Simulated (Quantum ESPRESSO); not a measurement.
# GaAs (6H polytype, cell built by hand): band edges, effective masses and transport, part 5 of 8

Wanted: the gap, valleys, effective masses and constant-relaxation-time transport of GaAs (6H polytype, cell built by hand).

Quantum ESPRESSO 7.5; DFT PBEsol, scalar-relativistic, plane waves, GBRV ultrasoft pseudopotentials.

So far, gap on the ground-state mesh (eV): step 2 (a first look on a coarse mesh) 0.456; step 3 (relaxing the structure) 0.446. The relaxed cell has a = 3.995, c = 19.629 Å (conventional setting).

### 6. Bands along a path

The levels are followed along a path through the zone.

A path through the symmetry points, for the eye.

File bands.in:

```
&CONTROL
  verbosity = 'high'
  calculation = 'bands'
  prefix      = 'x'
  outdir      = './tmp'
  pseudo_dir  = './pseudo'
/
&SYSTEM
  nbnd = 90
  ibrav       = 0
  nat         = 12
  ntyp        = 2
  ecutwfc     = 45.0
  ecutrho     = 270.0
  occupations = 'fixed'
/
&ELECTRONS
  diago_full_acc = .true.
  diago_thr_init = 1.0d-9
  conv_thr         = 1.0d-12
  mixing_beta      = 0.7
  electron_maxstep = 100
/
ATOMIC_SPECIES
 Ga     69.7230  Ga.upf
 As     74.9216  As.upf
CELL_PARAMETERS angstrom
     3.994593580    0.000000000    0.000000000
    -1.997296790    3.459419518    0.000000000
     0.000000000    0.000000000   19.629020563
ATOMIC_POSITIONS crystal
 Ga     0.000000000   0.000000000  -0.000131942
 Ga     0.333333333   0.666666667   0.167017464
 Ga     0.666666667   0.333333333   0.333277305
 Ga     0.000000000   0.000000000   0.499868058
 Ga     0.666666667   0.333333333   0.667017464
 Ga     0.333333333   0.666666667   0.833277305
 As     0.000000000   0.000000000   0.125270708
 As     0.333333333   0.666666667   0.291640987
 As     0.666666667   0.333333333   0.457925479
 As     0.000000000   0.000000000   0.625270708
 As     0.666666667   0.333333333   0.791640987
 As     0.333333333   0.666666667   0.957925479
K_POINTS crystal
 75
   0.000000000  0.000000000  0.000000000 1
   0.062500000  0.000000000  0.000000000 1
   0.125000000  0.000000000  0.000000000 1
   0.187500000  0.000000000  0.000000000 1
   0.250000000  0.000000000  0.000000000 1
   0.312500000  0.000000000  0.000000000 1
   0.375000000  0.000000000  0.000000000 1
   0.437500000  0.000000000  0.000000000 1
      [... 67 more points cut here ...]
```

Run with:

```console
> OMP_NUM_THREADS=1 mpirun -n 4 pw.x -nk 4 -in bands.in > bands.out
```

What it wrote:

```text
[banner, memory and clock lines left out]
Program PWSCF v.7.5

     Atomic positions and unit cell read from directory:
     ./tmp/x.save/

     Message from routine setup:
     using ibrav=0 with symmetry is DISCOURAGED, use correct ibrav instead

     G-vector sticks info

     bravais-lattice index     =            0
     lattice parameter (alat)  =       7.5487  a.u.
     unit-cell volume          =    1830.5056 (a.u.)^3
     number of atoms/cell      =           12
     number of atomic types    =            2
     number of electrons       =       144.00
     number of Kohn-Sham states=           90
     kinetic-energy cutoff     =      45.0000  Ry
     charge density cutoff     =     270.0000  Ry
     Exchange-correlation= SLA  PW   PSX  PSC
                           (   1   4  10   8   0   0   0)

     celldm(1)=   7.548688  celldm(2)=   0.000000  celldm(3)=   0.000000
     celldm(4)=   0.000000  celldm(5)=   0.000000  celldm(6)=   0.000000

     crystal axes: (cart. coord. in units of alat)
               a(1) = (   1.000000   0.000000   0.000000 )
               a(2) = (  -0.500000   0.866025   0.000000 )
               a(3) = (   0.000000   0.000000   4.913897 )

     reciprocal axes: (cart. coord. in units 2 pi/alat)
               b(1) = (  1.000000  0.577350 -0.000000 )
               b(2) = (  0.000000  1.154701  0.000000 )
               b(3) = (  0.000000 -0.000000  0.203504 )

     PseudoPot. # 1 for Ga read from file:
     ./pseudo/Ga.upf
     Pseudo is Ultrasoft + core correction, Zval = 19.0
     Using radial grid of  871 points,  6 beta functions with:
                l(1) =   0
                l(2) =   0
                l(3) =   1
                l(4) =   1
                l(5) =   2
                l(6) =   2
     Q(r) pseudized with  8 coefficients,  rinner =    1.250   1.250   1.250
                                                       1.250   1.250

     PseudoPot. # 2 for As read from file:
     ./pseudo/As.upf
     Pseudo is Ultrasoft + core correction, Zval =  5.0
     Using radial grid of  875 points,  6 beta functions with:
                l(1) =   0
                l(2) =   0
                l(3) =   1
                l(4) =   1
                l(5) =   2
                l(6) =   2
     Q(r) pseudized with  8 coefficients,  rinner =    1.300   1.300   1.300
                                                       1.300   1.300

     atomic species   valence    mass     pseudopotential
     Ga               19.00    69.72300     Ga( 1.00)
     As                5.00    74.92160     As( 1.00)

     12 Sym. Ops. (no inversion) found ( 6 have fractional translation)

   Cartesian axes

     site n.     atom                  positions (alat units)
         1        Ga     tau(   1) = (   0.0000000   0.0000000  -0.0006483  )
         2        Ga     tau(   2) = (  -0.0000000   0.5773503   0.8207066  )
         3        Ga     tau(   3) = (   0.5000000   0.2886751   1.6376903  )
         4        Ga     tau(   4) = (   0.0000000   0.0000000   2.4563000  )
         5        Ga     tau(   5) = (   0.5000000   0.2886751   3.2776550  )
         6        Ga     tau(   6) = (  -0.0000000   0.5773503   4.0946387  )
         7        As     tau(   7) = (   0.0000000   0.0000000   0.6155673  )
         8        As     tau(   8) = (  -0.0000000   0.5773503   1.4330937  )
         9        As     tau(   9) = (   0.5000000   0.2886751   2.2501985  )
        10        As     tau(  10) = (   0.0000000   0.0000000   3.0725157  )
        11        As     tau(  11) = (   0.5000000   0.2886751   3.8900421  )
        12        As     tau(  12) = (  -0.0000000   0.5773503   4.7071469  )

   Crystallographic axes

     site n.     atom                  positions (cryst. coord.)
         1        Ga     tau(   1) = (  0.0000000  0.0000000 -0.0001319  )
         2        Ga     tau(   2) = (  0.3333333  0.6666667  0.1670175  )
         3        Ga     tau(   3) = (  0.6666667  0.3333333  0.3332773  )
         4        Ga     tau(   4) = (  0.0000000  0.0000000  0.4998681  )
         5        Ga     tau(   5) = (  0.6666667  0.3333333  0.6670175  )
         6        Ga     tau(   6) = (  0.3333333  0.6666667  0.8332773  )
         7        As     tau(   7) = (  0.0000000  0.0000000  0.1252707  )
         8        As     tau(   8) = (  0.3333333  0.6666667  0.2916410  )
         9        As     tau(   9) = (  0.6666667  0.3333333  0.4579255  )
        10        As     tau(  10) = (  0.0000000  0.0000000  0.6252707  )
        11        As     tau(  11) = (  0.6666667  0.3333333  0.7916410  )
        12        As     tau(  12) = (  0.3333333  0.6666667  0.9579255  )

     number of k points=    75
                       cart. coord. in units 2pi/alat
        k(    1) = (   0.0000000   0.0000000   0.0000000), wk =   0.0266667
        k(    2) = (   0.0625000   0.0360844   0.0000000), wk =   0.0266667
        k(    3) = (   0.1250000   0.0721688   0.0000000), wk =   0.0266667
        k(    4) = (   0.1875000   0.1082532   0.0000000), wk =   0.0266667
        k(    5) = (   0.2500000   0.1443376   0.0000000), wk =   0.0266667
        k(    6) = (   0.3125000   0.1804220   0.0000000), wk =   0.0266667
        [...]

                       cryst. coord.
        k(    1) = (   0.0000000   0.0000000   0.0000000), wk =   0.0266667
        k(    2) = (   0.0625000   0.0000000   0.0000000), wk =   0.0266667
        k(    3) = (   0.1250000   0.0000000   0.0000000), wk =   0.0266667
        k(    4) = (   0.1875000   0.0000000   0.0000000), wk =   0.0266667
        k(    5) = (   0.2500000   0.0000000   0.0000000), wk =   0.0266667
        k(    6) = (   0.3125000   0.0000000   0.0000000), wk =   0.0266667
        [...]

     Dense  grid:   137247 G-vectors     FFT dimensions: (  40,  40, 200)

     Smooth grid:    74481 G-vectors     FFT dimensions: (  36,  36, 160)

     Dynamical RAM for                 wfc:      12.81 MB

     Dynamical RAM for     wfc (w. buffer):      12.81 MB

     Dynamical RAM for           str. fact:       4.19 MB

     Dynamical RAM for           local pot:       0.00 MB

     Dynamical RAM for          nlocal pot:      30.75 MB

     Dynamical RAM for                qrad:       2.64 MB

     Dynamical RAM for          rho,v,vnew:      13.61 MB

     Dynamical RAM for           G-vectors:       8.42 MB

     Dynamical RAM for          h,s,v(r/c):       1.48 MB

     Dynamical RAM for          <psi|beta>:       0.30 MB

     Dynamical RAM for                 psi:      25.63 MB

     Dynamical RAM for                hpsi:      25.63 MB

     Dynamical RAM for                spsi:      25.63 MB

     Dynamical RAM for      wfcinit/wfcrot:      25.81 MB

     Dynamical RAM for           addusdens:     102.09 MB

     The potential is recalculated from file :
     ./tmp/x.save/charge-density

     Starting wfcs are   96 randomized atomic wfcs

     Band Structure Calculation
     Davidson diagonalization with overlap

     Computing kpt #:     1  of    19 on this pool

     Computing kpt #:     2  of    19 on this pool

     Computing kpt #:     3  of    19 on this pool

     Computing kpt #:     4  of    19 on this pool

     Computing kpt #:     5  of    19 on this pool

     Computing kpt #:     6  of    19 on this pool

     Computing kpt #:     7  of    19 on this pool

     Computing kpt #:     8  of    19 on this pool

     Computing kpt #:     9  of    19 on this pool

     Computing kpt #:    10  of    19 on this pool

     Computing kpt #:    11  of    19 on this pool

     Computing kpt #:    12  of    19 on this pool

     Computing kpt #:    13  of    19 on this pool

     Computing kpt #:    14  of    19 on this pool

     Computing kpt #:    15  of    19 on this pool
     c_bands:  1 eigenvalues not converged

     Computing kpt #:    16  of    19 on this pool

     Computing kpt #:    17  of    19 on this pool

     Computing kpt #:    18  of    19 on this pool

     Computing kpt #:    19  of    19 on this pool

     ethr =  1.00E-09,  avg # of iterations = 46.7

     End of band structure calculation

          k = 0.0000 0.0000 0.0000 (  9151 PWs)   bands (ev):

   -86.9869 -86.9868 -86.9861 -86.9861 -86.9860 -86.9860 -86.9788 -86.9788
   -86.9786 -86.9786 -86.9785 -86.9784 -86.9769 -86.9769 -86.9751 -86.9751
   -86.9750 -86.9750  -7.6758  -7.6613  -7.6526  -7.6191  -7.6122  -7.5938
    -7.5938  -7.5922  -7.5922  -7.5922  -7.5819  -7.5819  -7.5787  -7.5787
    -7.5750  -7.5750  -7.5735  -7.5735  -7.5177  -7.5177  -7.5177  -7.5177
    -7.5117  -7.5117  -7.5108  -7.5108  -7.5051  -7.5051  -7.5042  -7.5042
    -5.6098  -5.2983  -5.2780  -4.4605  -4.4539  -3.8360   0.4666   1.7144
     1.7407   4.3761   4.3981   5.9924   5.9924   6.2096   6.2096   6.2348
     6.2348   6.7665   6.7665   6.8195   6.8195   7.1169   7.1798   7.1798
     7.6257   8.0020   8.1862   8.3669   8.7121   8.9221  10.7841  10.7841
    10.9079  11.1631  11.1631  11.4070  11.4070  11.6525  11.6525  11.7097
    11.7397  12.0045

          k = 0.0625 0.0361 0.0000 (  9228 PWs)   bands (ev):

   -86.9870 -86.9869 -86.9862 -86.9862 -86.9861 -86.9861 -86.9790 -86.9789
   -86.9789 -86.9788 -86.9786 -86.9785 -86.9771 -86.9771 -86.9753 -86.9753
   -86.9752 -86.9752  -7.6767  -7.6626  -7.6544  -7.6215  -7.6167  -7.5968
    -7.5928  -7.5914  -7.5911  -7.5893  -7.5816  -7.5809  -7.5783  -7.5775
    -7.5740  -7.5738  -7.5726  -7.5722  -7.5186  -7.5183  -7.5180  -7.5177
[...]
11.8924  12.0670

          k = 0.1250 0.0722 0.0000 (  9280 PWs)   bands (ev):

[...]
12.0260  12.3099

          k = 0.1875 0.1083 0.0000 (  9320 PWs)   bands (ev):

[...]
12.2935  12.8614

     [... levels at further points cut ...]
          k = 0.3333 0.5774 0.0000 (  9342 PWs)   bands (ev):

[...]
-7.5697  -7.5679  -7.5665  -7.5665  -7.5613  -7.5613  -7.5556  -7.5556
    -7.5510  -7.5507  -7.5507  -7.5500  -7.5241  -7.5240  -7.5235  -7.5235
    -7.5136  -7.5136  -7.5125  -7.5125  -7.5080  -7.5076  -7.5059  -7.5059
    -3.2961  -3.2961  -3.2697  -3.2697  -3.2566  -3.2556   0.5379   0.5379
     0.6305   0.6683   0.7677   0.7677   2.9401   2.9401   3.1289   3.4378
     3.7393   3.7393   4.4839   4.4839   4.6745   5.1821   5.2439   5.2439
     9.2677   9.3003   9.3003  10.6521  10.8811  10.8811  11.1217  11.1217
    11.4032  12.9765  13.0600  13.0600  13.3301  13.3639  13.3639  14.0709
    14.0709  14.2826

     XML data file, pseudopotentials, collected wavefunctions
```

It took 7.3 min on 4 MPI ranks of Arm Neoverse V1, shared host; peak memory 0.21 GiB.

Electronic bands along the path, in eV, zero at the Fermi or highest occupied level of the dense run; v1 is the highest filled band, c1 the lowest empty one:

```
    point     v4     v3     v2     v1    c1    c2    c3    c4
        Γ  -0.36  -0.06   0.00   0.00  0.45  0.82  1.01  1.19
  halfway  -1.12  -1.11  -0.82  -0.64  1.50  1.59  2.01  2.35
        M  -1.68  -1.67  -1.56  -1.18  1.18  1.24  1.49  1.74
  halfway  -2.18  -1.94  -1.81  -1.70  1.89  2.27  2.37  2.39
        K  -2.50  -2.00  -1.94  -1.94  2.09  2.12  2.12  3.47
  halfway  -1.65  -1.64  -1.36  -0.81  2.24  2.50  2.66  3.14
        Γ  -0.36  -0.06   0.00   0.00  0.45  0.82  1.01  1.19
  halfway  -0.24  -0.24  -0.03  -0.03  0.84  0.86  0.96  1.27
        A  -0.11  -0.11  -0.11  -0.11  0.88  0.88  1.30  1.30
  halfway  -1.07  -1.07  -0.78  -0.78  1.70  1.70  2.00  2.00
        L  -1.70  -1.70  -1.32  -1.32  1.08  1.08  1.50  1.50
  halfway  -2.25  -2.25  -1.63  -1.63  1.86  1.86  2.70  2.70
        H  -2.24  -2.24  -2.04  -2.04  2.53  2.53  2.58  2.58
  halfway  -1.73  -1.73  -0.94  -0.94  2.41  2.41  2.74  2.74
        A  -0.11  -0.11  -0.11  -0.11  0.88  0.88  1.30  1.30
jump to L  -1.70  -1.70  -1.32  -1.32  1.08  1.08  1.50  1.50
  halfway  -1.88  -1.58  -1.48  -1.21  1.07  1.20  1.53  1.58
        M  -1.68  -1.67  -1.56  -1.18  1.18  1.24  1.49  1.74
jump to H  -2.24  -2.24  -2.04  -2.04  2.53  2.53  2.58  2.58
  halfway  -2.42  -2.07  -1.99  -1.99  2.22  2.25  2.25  3.09
        K  -2.50  -2.00  -1.94  -1.94  2.09  2.12  2.12  3.47
```

The path shows a direct gap of 0.45 eV (valence top at Γ, conduction bottom at Γ).

(Continued in part 6 of 8.)

[Launcher and loader lines and one remark on files are left out of these logs.]

[Logs are printed without paths, hosts, clocks, repeated set-up lines and the standing remarks that a program may print on its own settings, such as how far it seeks lower states.]

[Hosts, paths, dates, database ids (printed as entryN), source tags and the programs' standing remarks are cut or masked in the printed files.]
